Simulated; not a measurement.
# ReWSe2S2: relaxing a made-up structure

This structure for ReWSe2S2 is made up. Its elements were placed in a known structure type with a cell scaled to their sizes. What cell does the guess relax to, and how far off was it?

Main program and level: unnamed code; DFT, PBE, plane-wave PAW, files of the set soft_1, scalar-relativistic, no spin, cell and ions relaxed at zero pressure; PAW set soft_1, in the first sound run; inputs show where later runs differ.

### 1. Starting point

The structure is trigonal, space group P3m1 (No. 156). The conventional cell has a = 3.368 Å, b = 3.368 Å, c = 23.290 Å, α = 90.00°, β = 90.00°, γ = 120.00°. Nearest to Re lie 6 Se at 2.65 to 2.71 Å. W has 6 S at 2.45 to 2.49 Å nearest. Nearest to Se lie 3 Re at 2.65 Å. Nearest to Se lie 3 Re at 2.71 Å. S has 3 W at 2.49 Å nearest. Nearest to S lie 3 W at 2.45 Å. Farther neighbours and most contacts between anions are not listed.

### 2. Relaxing cell and atoms

The guessed cell has no reason to be at equilibrium. It is relaxed with the atoms, within the space group of the guess.

input.yaml

```yaml
crystal:
  lattice:
    - [3.368, 0.0, 0.0]
    - [-1.684, 2.91677356, 0.0]
    - [0.0, 0.0, 23.29]
  atoms:
    - { symbol: Re, position: [0.333333333, 0.666666667, 0.4485] }
    - { symbol: W, position: [0.0, 0.0, 0.1514] }
    - { symbol: Se, position: [0.0, 0.0, 0.3712] }
    - { symbol: Se, position: [0.0, 0.0, 0.5298] }
    - { symbol: S, position: [0.333333333, 0.666666667, 0.2181] }
    - { symbol: S, position: [0.333333333, 0.666666667, 0.0874] }
kpoints:
  mp_grid: { grid: [9, 9, 2] }
scf:
  occupations: { method: fermi_dirac, width: 0.05 }
hamiltonian:
  xc: pbe
  pseudopotentials: { kind: paw, paw: { folder: soft_1 } }
relax:
  f_tol: 0.015
  max_steps: 70
  cell: {}
output:
  forces: true
  stress: true
```

On the command line:

```console
dft run input.yaml --threads 4 --pin off --max-ram 10240MiB --backend cpu --events-out ev --progress --plain --runs-dir out
```

Numbers of over 12 decimals in the logs are rounded to 6 here.

The log of the run:

```text
Engine: dft, aarch64-unknown-linux-gnu
Pseudopotentials: kind: paw
Pseudopotential: Re, paw, valence charge 15, recommended cutoff 420 eV (normal), soft_1/Re.paw
Pseudopotential: W, paw, valence charge 14, recommended cutoff 420 eV (normal), soft_1/W.paw
Pseudopotential: Se, paw, valence charge 16, recommended cutoff 420 eV (normal), soft_1/Se.paw
Pseudopotential: S, paw, valence charge 6, recommended cutoff 420 eV (normal), soft_1/S.paw
Functional definition: PBE
  parameter kappa = 0.804
  parameter beta = 0.066725
  exchange = pbe_x(kappa = kappa, mu = beta*pi^2/3)
  correlation = pbe_c(beta = beta)
Crystal: 6 atoms, lattice volume = 228.794 Å³
Basis set: ecut = 420 eV, 4529 PW (Γ), exchange–correlation on 48×48×320 points (8 copies of the dense FFT grid, shifted against one another)
Bands: 44, of which v1, the nominal top of the filled ones, is band 37 counted from 1 (36 counted from 0)
Symmetry: 6 space group operations
Space group: P3m1 (ITA 156), of the structure as read, at distance tolerance 6.1e-5 Å
k-points: 24 of 162 (time reversal used)
Non-local potential: Re, projectors of the file, l = 0: 3, l = 1: 2, l = 2: 2, l = 3: 1
Non-local potential: W, projectors of the file, l = 0: 3, l = 1: 2, l = 2: 2, l = 3: 1
Non-local potential: Se, projectors of the file, l = 0: 2, l = 1: 2, l = 2: 3, l = 3: 1
Non-local potential: S, projectors of the file, l = 0: 2, l = 1: 2, l = 2: 1
PAW form: soft (Blöchl's): semilocal exchange-correlation on the pseudo side does not see the compensation charge
PAW one-centre angular grid: Re, 590 points (default); XC on 64 Gauss nodes
PAW one-centre angular grid: W, 590 points (default); XC on 64 Gauss nodes
PAW one-centre angular grid: Se, 590 points (default); XC on 64 Gauss nodes
PAW one-centre angular grid: S, 110 points (default); XC on 64 Gauss nodes
Initial wavefunctions: pseudopotential atomic-orbital guess
Functional: x = pbe(κ = 0.804, μ = 0.219515), c = pbe(β = 0.066725)
SCF iter   1: F=—  HF=-34000.040865 eV  |F-HF|=—  |Δ(HF+E_count)|=         —  Δρ=2.97e-2  dr2=2.43e0  ethr=3.10e-3  ⟨swp⟩=10.0  Hψ=4956  notcnv=0
preconditioner: auto → LDOS  [metal: Δε(μ)=0.034 eV  Ē_g=7.743 eV  σ=0.050 eV  W_gap=0.17  n_scr=46 (ndim 8)  ℏωp=14.9 eV  f_vac=0.423  D(μ)=4.80/eV (n_scr^D=14)  β→1.0]
SCF iter   2: F=—  HF=-34001.494987 eV  |F-HF|=—  |Δ(HF+E_count)|=    1.45e0  Δρ=4.97e-2  dr2=1.30e1  ethr=3.10e-3  ⟨swp⟩=4.1  Hψ=2873  notcnv=0  defer=2  recentre
SCF iter   3: F=—  HF=-33999.610509 eV  |F-HF|=—  |Δ(HF+E_count)|=    1.88e0  Δρ=1.48e-2  dr2=9.92e-1  ethr=3.10e-3  ⟨swp⟩=4.0  Hψ=2614  notcnv=0  defer=4
SCF iter   4: F=—  HF=-33999.459102 eV  |F-HF|=—  |Δ(HF+E_count)|=   1.51e-1  Δρ=4.97e-3  dr2=3.01e-1  ethr=1.36e-3  ⟨swp⟩=3.4  Hψ=1709  notcnv=0
SCF iter   5: F=—  HF=-33999.424304 eV  |F-HF|=—  |Δ(HF+E_count)|=   3.48e-2  Δρ=1.88e-3  dr2=2.12e-2  ethr=4.13e-4  ⟨swp⟩=3.3  Hψ=1671  notcnv=0
SCF iter   6: F=—  HF=-33999.423802 eV  |F-HF|=—  |Δ(HF+E_count)|=   5.02e-4  Δρ=8.29e-4  dr2=2.11e-3  ethr=2.90e-5  ⟨swp⟩=2.1  Hψ=1488  notcnv=0
SCF iter   7: F=—  HF=-33999.424472 eV  |F-HF|=—  |Δ(HF+E_count)|=   6.70e-4  Δρ=2.94e-4  dr2=3.48e-4  ethr=2.89e-6  ⟨swp⟩=2.0  Hψ=1489  notcnv=0
SCF iter   8: F=—  HF=-33999.424560 eV  |F-HF|=—  |Δ(HF+E_count)|=   8.80e-5  Δρ=6.29e-5  dr2=2.89e-5  ethr=4.77e-7  ⟨swp⟩=2.0  Hψ=1457  notcnv=0
SCF iter   9: F=—  HF=-33999.424504 eV  |F-HF|=—  |Δ(HF+E_count)|=   5.54e-5  Δρ=2.67e-5  dr2=5.73e-6  ethr=3.95e-8  ⟨swp⟩=2.0  Hψ=1486  notcnv=0
SCF iter  10: F=—  HF=-33999.424505 eV  |F-HF|=—  |Δ(HF+E_count)|=   1.84e-7  Δρ=1.23e-5  dr2=7.89e-7  ethr=7.85e-9  ⟨swp⟩=2.0  Hψ=1441  notcnv=0
SCF iter  11: F=—  HF=-33999.424505 eV  |F-HF|=—  |Δ(HF+E_count)|=   1.95e-7  Δρ=6.04e-6  dr2=4.57e-7  ethr=1.08e-9  ⟨swp⟩=2.0  Hψ=1479  notcnv=0
SCF iter  12: F=—  HF=-33999.424505 eV  |F-HF|=—  |Δ(HF+E_count)|=   2.56e-8  Δρ=4.00e-6  dr2=2.02e-7  ethr=6.26e-10  ⟨swp⟩=1.7  Hψ=1093  notcnv=0
SCF iter  13: F=-33999.424505 eV  HF=-33999.424505 eV  |F-HF|=4.49e-8  |Δ(HF+E_count)|=   4.90e-9  Δρ=2.50e-6  dr2=6.01e-8  ethr=1.37e-10  ⟨swp⟩=5.8  Hψ=3590  notcnv=0
SCF 1 converged in 13 iterations: F = -33999.424505 eV  dr2 = 6.01e-8
  greatest PAW one-centre occupation: 1.000 electrons in one spin orbital (limit 2), on the Se atom at site 2 (counted from 0), in its partial waves of l = 2
relax step   1: F+E_penalty+E_count = -33999.42450486 eV  Δ(F+E_penalty+E_count) = +0.000e0 eV  max|allowed force component| = 2.042e0 eV/Å  Δτ_max = 0.0000 Å  P = -6.795 GPa  Ω = 228.794 Å³  (13 SCF iters, dr2 threshold 1.00e-7 eV, accepted)
Crystal: 6 atoms, lattice volume = 211.372 Å³
Basis set: ecut = 420 eV, 4205 PW (Γ), exchange–correlation on 48×48×320 points (8 copies of the dense FFT grid, shifted against one another)
Initial density: handed on by an earlier stage of this run
Initial wavefunctions: those handed on with the density
iter 1 solved again at ethr=1.14e-3 eV; its pass at ethr=3.10e-3 eV (dr2=8.32e-1 eV) is discarded
SCF iter   1: F=—  HF=-34000.224875 eV  |F-HF|=—  |Δ(HF+E_count)|=         —  Δρ=1.17e-2  dr2=8.35e-1  ethr=1.14e-3  ⟨swp⟩=1.9  Hψ=5568  notcnv=0
preconditioner: auto → LDOS  [metal: Δε(μ)=0.048 eV  Ē_g=8.200 eV  σ=0.050 eV  W_gap=0.23  n_scr=34 (ndim 8)  ℏωp=15.5 eV  f_vac=0.440  D(μ)=4.68/eV (n_scr^D=14)  β→1.0]
SCF iter   2: F=—  HF=-34000.192953 eV  |F-HF|=—  |Δ(HF+E_count)|=   3.19e-2  Δρ=8.38e-3  dr2=5.00e-1  ethr=1.14e-3  ⟨swp⟩=3.5  Hψ=1705  notcnv=0
SCF iter   3: F=—  HF=-34000.199349 eV  |F-HF|=—  |Δ(HF+E_count)|=   6.40e-3  Δρ=7.54e-3  dr2=6.87e-1  ethr=6.85e-4  ⟨swp⟩=4.1  Hψ=1915  notcnv=0  defer=4
SCF iter   4: F=—  HF=-34000.127603 eV  |F-HF|=—  |Δ(HF+E_count)|=   7.17e-2  Δρ=3.41e-3  dr2=7.38e-2  ethr=6.85e-4  ⟨swp⟩=3.1  Hψ=1642  notcnv=0  defer=4
SCF iter   5: F=—  HF=-34000.120886 eV  |F-HF|=—  |Δ(HF+E_count)|=   6.72e-3  Δρ=1.95e-3  dr2=1.99e-2  ethr=1.01e-4  ⟨swp⟩=2.8  Hψ=1790  notcnv=0  defer=4
SCF iter   6: F=—  HF=-34000.119273 eV  |F-HF|=—  |Δ(HF+E_count)|=   1.61e-3  Δρ=8.43e-4  dr2=1.47e-3  ethr=2.73e-5  ⟨swp⟩=2.0  Hψ=1355  notcnv=0  defer=4
SCF iter   7: F=—  HF=-34000.119368 eV  |F-HF|=—  |Δ(HF+E_count)|=   9.52e-5  Δρ=1.88e-4  dr2=1.17e-4  ethr=2.01e-6  ⟨swp⟩=2.1  Hψ=1425  notcnv=0  defer=4
SCF iter   8: F=—  HF=-34000.119289 eV  |F-HF|=—  |Δ(HF+E_count)|=   7.95e-5  Δρ=6.93e-5  dr2=1.69e-5  ethr=1.61e-7  ⟨swp⟩=2.0  Hψ=1438  notcnv=0  defer=4
SCF iter   9: F=—  HF=-34000.119294 eV  |F-HF|=—  |Δ(HF+E_count)|=   5.54e-6  Δρ=1.86e-5  dr2=2.80e-6  ethr=2.32e-8  ⟨swp⟩=2.0  Hψ=1473  notcnv=0  defer=4
[...]
SCF iter   6: F=—  HF=-34000.219086 eV  |F-HF|=—  |Δ(HF+E_count)|=   5.35e-5  Δρ=4.47e-4  dr2=1.04e-3  ethr=3.51e-6  ⟨swp⟩=2.0  Hψ=1351  notcnv=0  defer=2
SCF iter   7: F=—  HF=-34000.219031 eV  |F-HF|=—  |Δ(HF+E_count)|=   5.56e-5  Δρ=1.25e-4  dr2=7.66e-5  ethr=1.43e-6  ⟨swp⟩=2.0  Hψ=1280  notcnv=0  defer=2
SCF iter   8: F=—  HF=-34000.218957 eV  |F-HF|=—  |Δ(HF+E_count)|=   7.37e-5  Δρ=4.72e-5  dr2=1.04e-5  ethr=1.05e-7  ⟨swp⟩=2.0  Hψ=1413  notcnv=0  defer=2
SCF iter   9: F=—  HF=-34000.218958 eV  |F-HF|=—  |Δ(HF+E_count)|=   1.02e-6  Δρ=1.71e-5  dr2=2.05e-6  ethr=1.43e-8  ⟨swp⟩=2.0  Hψ=1590  notcnv=0  defer=2
SCF iter  10: F=-34000.218958 eV  HF=-34000.218958 eV  |F-HF|=2.05e-7  |Δ(HF+E_count)|=   2.65e-7  Δρ=6.82e-6  dr2=3.40e-7  ethr=8.22e-10  ⟨swp⟩=5.2  Hψ=4125  notcnv=0
SCF 3 converged in 10 iterations: F = -34000.218958 eV  dr2 = 3.40e-7
relax step   3: F+E_penalty+E_count = -34000.21895803 eV  Δ(F+E_penalty+E_count) = -9.966e-2 eV  max|allowed force component| = 3.210e-1 eV/Å  Δτ_max = 0.1434 Å  P = -0.892 GPa  Ω = 205.697 Å³  energy of the carried Pulay correction = +2.469e-3 eV  (10 SCF iters, dr2 threshold 6.00e-7 eV, accepted)
[...]
relax step   4: F+E_penalty+E_count = -34000.23004557 eV  Δ(F+E_penalty+E_count) = -1.109e-2 eV  max|allowed force component| = 1.391e-1 eV/Å  Δτ_max = 0.0746 Å  P = -0.122 GPa  Ω = 203.248 Å³  energy of the carried Pulay correction = +2.746e-3 eV  (8 SCF iters, dr2 threshold 6.00e-7 eV, accepted)
[...]
relax step   5: F+E_penalty+E_count = -34000.23170398 eV  Δ(F+E_penalty+E_count) = -1.658e-3 eV  max|allowed force component| = 9.864e-2 eV/Å  Δτ_max = 0.0603 Å  P = +0.200 GPa  Ω = 204.482 Å³  energy of the carried Pulay correction = +2.606e-3 eV  (9 SCF iters, dr2 threshold 6.00e-7 eV, accepted)
[...]
relax step   6: F+E_penalty+E_count = -34000.23258034 eV  Δ(F+E_penalty+E_count) = -8.764e-4 eV  max|allowed force component| = 2.200e-2 eV/Å  Δτ_max = 0.0132 Å  P = -0.033 GPa  Ω = 204.620 Å³  energy of the carried Pulay correction = +2.590e-3 eV  (8 SCF iters, dr2 threshold 6.00e-7 eV, accepted)
[...]
relax step   7: F+E_penalty+E_count = -34000.23261701 eV  Δ(F+E_penalty+E_count) = -3.668e-5 eV  max|allowed force component| = 1.322e-2 eV/Å  Δτ_max = 0.0037 Å  P = -0.019 GPa  Ω = 204.792 Å³  energy of the carried Pulay correction = +2.571e-3 eV  (7 SCF iters, dr2 threshold 3.03e-8 eV, accepted)
[...]
relax step   8: F+E_penalty+E_count = -34000.23264462 eV  Δ(F+E_penalty+E_count) = -2.761e-5 eV  max|allowed force component| = 6.787e-3 eV/Å  Δτ_max = 0.0176 Å  P = +0.006 GPa  Ω = 205.338 Å³  energy of the carried Pulay correction = +2.509e-3 eV  (12 SCF iters, accepted)
Initial wavefunctions: pseudopotential atomic-orbital guess (no wavefunctions were taken with the density)
iter 1 solved again at ethr=1.30e-6 eV; its pass at ethr=3.10e-3 eV (dr2=9.48e-4 eV) is discarded
SCF iter   1: F=—  HF=-34000.230250 eV  |F-HF|=—  |Δ(HF+E_count)|=         —  Δρ=1.17e-4  dr2=4.24e-6  ethr=1.30e-6  ⟨swp⟩=3.9  Hψ=8111  notcnv=0
eigensolver tolerance schedule: the retry pair's looser diagonalisation over-reported the residual by 222.64 of it (diagonalisation noise at 0.10 of the residual, at the tolerance the schedule requests for it); recorded, not acted on — ethr = c·dr2/N_el stays at c = 1.0e-1
preconditioner: auto → LDOS  [metal: Δε(μ)=0.045 eV  Ē_g=8.191 eV  σ=0.050 eV  W_gap=0.22  n_scr=34 (ndim 8)  ℏωp=15.8 eV  f_vac=0.440  D(μ)=3.46/eV (n_scr^D=12)  β→1.0]
SCF iter   2: F=—  HF=-34000.230162 eV  |F-HF|=—  |Δ(HF+E_count)|=   8.77e-5  Δρ=1.63e-5  dr2=5.88e-7  ethr=5.80e-9  ⟨swp⟩=2.8  Hψ=2050  notcnv=0
SCF iter   3: F=—  HF=-34000.230162 eV  |F-HF|=—  |Δ(HF+E_count)|=   1.10e-8  Δρ=1.39e-5  dr2=1.77e-6  ethr=8.05e-10  ⟨swp⟩=3.0  Hψ=2157  notcnv=0
SCF iter   4: F=—  HF=-34000.230162 eV  |F-HF|=—  |Δ(HF+E_count)|=   2.40e-7  Δρ=5.56e-6  dr2=3.02e-7  ethr=8.05e-10  ⟨swp⟩=2.8  Hψ=1469  notcnv=0
SCF iter   5: F=—  HF=-34000.230162 eV  |F-HF|=—  |Δ(HF+E_count)|=   4.62e-8  Δρ=3.14e-6  dr2=5.41e-8  ethr=4.14e-10  ⟨swp⟩=2.0  Hψ=1231  notcnv=0
SCF iter   6: F=—  HF=-34000.230162 eV  |F-HF|=—  |Δ(HF+E_count)|=   1.21e-8  Δρ=1.02e-6  dr2=4.10e-9  ethr=7.41e-11  ⟨swp⟩=2.5  Hψ=1791  notcnv=0
SCF iter   7: F=—  HF=-34000.230162 eV  |F-HF|=—  |Δ(HF+E_count)|=  9.02e-10  Δρ=4.03e-7  dr2=4.32e-10  ethr=5.61e-12  ⟨swp⟩=2.1  Hψ=1907  notcnv=0
SCF iter   8: F=-34000.230162 eV  HF=-34000.230162 eV  |F-HF|=0.00e0  |Δ(HF+E_count)|=  7.28e-12  Δρ=1.27e-7  dr2=4.20e-11  ethr=1.00e-12  ⟨swp⟩=4.2  Hψ=4704  notcnv=0
SCF 9 converged in 8 iterations: F = -34000.230162 eV  dr2 = 4.20e-11
relax step   9: F+E_penalty+E_count = -34000.23016212 eV  Δ(F+E_penalty+E_count) = +2.483e-3 eV  max|allowed force component| = 6.791e-3 eV/Å  Δτ_max = 0.0000 Å  P = +0.007 GPa  Ω = 205.338 Å³  stress off target by 1.83e-2 GPa  SCF on the basis re-selected at this cell (its energy is not comparable with the rows above)  (8 SCF iters)
basis re-selected at this cell: Δ(F+E_penalty+E_count) = +2.483e-3 eV, ΔP = +0.001 GPa vs the last step (what re-selecting the basis moved, of the pressure what is left beyond the Pulay correction that the steps carried, after the strain that the cell walked since its last selection, with what the two solves' SCF thresholds leave and, on support functions, any second-order correction that the steps lacked; it is no m [...]
SCF converged after 8 iterations
Free energy (F): -34000.230162 eV
Harris-Foulkes:  -34000.230162 eV  (|F-HF|=0.00e0)
Internal energy: -34000.203660 eV  (E = F + TS)
E sigma→0 (E₀):  -34000.216911 eV
Entropy (-TS):   -0.026502 eV (-4.417 meV/atom)
Fermi energy:    5.431781 eV
--- Per-component energies (eV) ---
  E_band       = -1639.889956
  E_kinetic    = 1375.729527
  E_local      = -53453.829861  (includes V_loc(G=0)·N_el)
  E_nonlocal   = -582.655767
  E_hartree    = 26298.175041
  E_xc         = -971.233084
  E_vxc        = -866.492391  (∫ρ·V_xc dr)
  E_paw        = -22759.641811  (= ΣΔE_a)
  E_vpaw       = -708.990624  (= ΣTr[D̂ρ^β])
  E_aug_tail   = -0.000533  (compensation charges beyond the density's cutoff)
  E_ewald      = 16093.252828
  E_smearing   = -0.026502  (= −TS)
  E_closure    = -0.000000  (closes the sum)
  Σ components = -34000.230162   (vs F -34000.230162, Δ=0.00e0)
--- Forces (eV/Å), atoms counted from 1 ---
  atom   1  Re     0.00000000    -0.00000000    -0.00679101
  atom   2  W      0.00000000     0.00000000     0.00006167
  atom   3  Se     0.00000000     0.00000000     0.00175223
  atom   4  Se     0.00000000     0.00000000     0.00606244
  atom   5  S     -0.00000000    -0.00000000     0.00231634
  atom   6  S     -0.00000000     0.00000000    -0.00340163
  max |Σ_I F_I| component: 4.83e-8 eV/Å
--- Stress (GPa, compression-positive) ---
        0.001848      -0.000000      -0.000000
       -0.000000       0.001848       0.000000
       -0.000000       0.000000       0.018279
  P = ⅓ Tr σ = 0.0073 GPa (0.073 kbar)
--- Relaxed structure (8 steps of the walk, 8 accepted, 1 SCFs on fresh bases) ---
  F+E_penalty+E_count = -34000.23016212 eV   max|allowed force component| = 6.791e-3 eV/Å   (the final SCF, on the basis selected at the relaxed cell)
  cell:  # Å, volume = 205.3379 Å³
    - [3.190545, -6.567150745747981e-18, 6.5558985131739986e-18]
    - [-1.595273, 2.763093, -3.277949256586983e-18]
    - [4.533458324537078e-17, 0, 23.292103]
  atoms:
    - { symbol: Re, position: [0.333333, 0.666667, 0.457025] }
    - { symbol: W, position: [2.0107419951211958e-17, -2.775557561562892e-17, 0.145133] }
    - { symbol: Se, position: [1.5901477025023847e-17, -2.7755575615628914e-17, 0.381369] }
    - { symbol: Se, position: [1.7796776401604067e-17, -2.775557561562892e-17, 0.532562] }
    - { symbol: S, position: [0.333333, 0.666667, 0.212586] }
    - { symbol: S, position: [0.333333, 0.666667, 0.077724] }
```

It took 40 s on 4 threads of Arm Neoverse V2, shared host; peak memory 0.74 GiB; 2.5 min of CPU time.

This run has no spin polarisation although its electron count is odd.

The steps of the relaxation:

```tsv
step	energy less that of the first step (eV)	largest force component (eV/Å)	pressure (GPa)	volume (Å³)
1	0.0000	2.0422	-6.80	228.79
2	-0.6948	0.9959	1.20	211.37
3	-0.7945	0.3210	-0.89	205.70
4	-0.8055	0.1391	-0.12	203.25
5	-0.8072	0.0986	0.20	204.48
6	-0.8081	0.0220	-0.03	204.62
7	-0.8081	0.0132	-0.02	204.79
8	-0.8081	0.0068	0.01	205.34
9*	-0.8057	0.0068	0.01	205.34
```

Relaxation steps marked * repeat the geometry before them on a plane-wave basis chosen anew for their cell, so energy and pressure can jump there.

Forces are held to the 6 operations that the run works with; a distortion that breaks them can't arise in this run.

```tsv
conventional cell, symmetrised	before	after	change
a (Å)	3.368	3.191	-5.3 %
b (Å)	3.368	3.191	-5.3 %
```

The atoms that moved most (Å, along periodic axes as changes of fractional coordinates times the final cell, across vacuum about the mean position):

```tsv
atom	dx	dy	dz	length
Se3	0.000	0.000	0.237	0.237
S6	0.000	0.000	-0.226	0.226
Re1	0.000	0.000	0.199	0.199
W2	0.000	0.000	-0.146	0.146
S5	0.000	0.000	-0.129	0.129
Se4	0.000	0.000	0.065	0.065
```

The relaxed structure:

```cif
data_structure
_symmetry_space_group_name_H-M 'P 1'
_symmetry_Int_Tables_number 1
_cell_length_a 3.1905
_cell_length_b 3.1905
_cell_length_c 23.2921
_cell_angle_alpha 90.000
_cell_angle_beta 90.000
_cell_angle_gamma 120.000
_cell_volume 205.34
loop_
_atom_site_label
_atom_site_type_symbol
_atom_site_fract_x
_atom_site_fract_y
_atom_site_fract_z
_atom_site_occupancy
Re1 Re 0.33333 0.66667 0.45703 1
W2 W 0.00000 0.00000 0.14513 1
Se3 Se 0.00000 0.00000 0.38137 1
Se4 Se 0.00000 0.00000 0.53256 1
S5 S 0.33333 0.66667 0.21259 1
S6 S 0.33333 0.66667 0.07772 1
```

This step gave:

| Item | Value |
| --- | --- |
| free energy | -34000.2302 eV |
| energy at zero smearing | -34000.2169 eV |
| smearing term TS | 0.02650 eV |
| Fermi energy | 5.432 eV |
| electrons | 73 |
| symmetry operations | 6 |
| pressure | 0.007325 GPa |

The shortest distance of each pair, which need not be the same contact before and after:

```tsv
pair	guess (Å)	relaxed (Å)
S–W	2.450	2.420
Re–Se	2.650	2.547
S–S	3.044	3.141
Re–Re	3.368	3.191
W–W	3.368	3.191
```

The relaxation ends with a largest force component of 0.0068 eV/Å.

(Part 1 of 2 ends here.)

[Logs are printed without paths, hosts, clocks, repeated set-up lines and the standing remarks that a program may print on its own settings, such as how far it seeks lower states.]

[Hosts, paths, dates, database ids (printed as entryN), source tags and the programs' standing remarks are cut or masked in the printed files.]
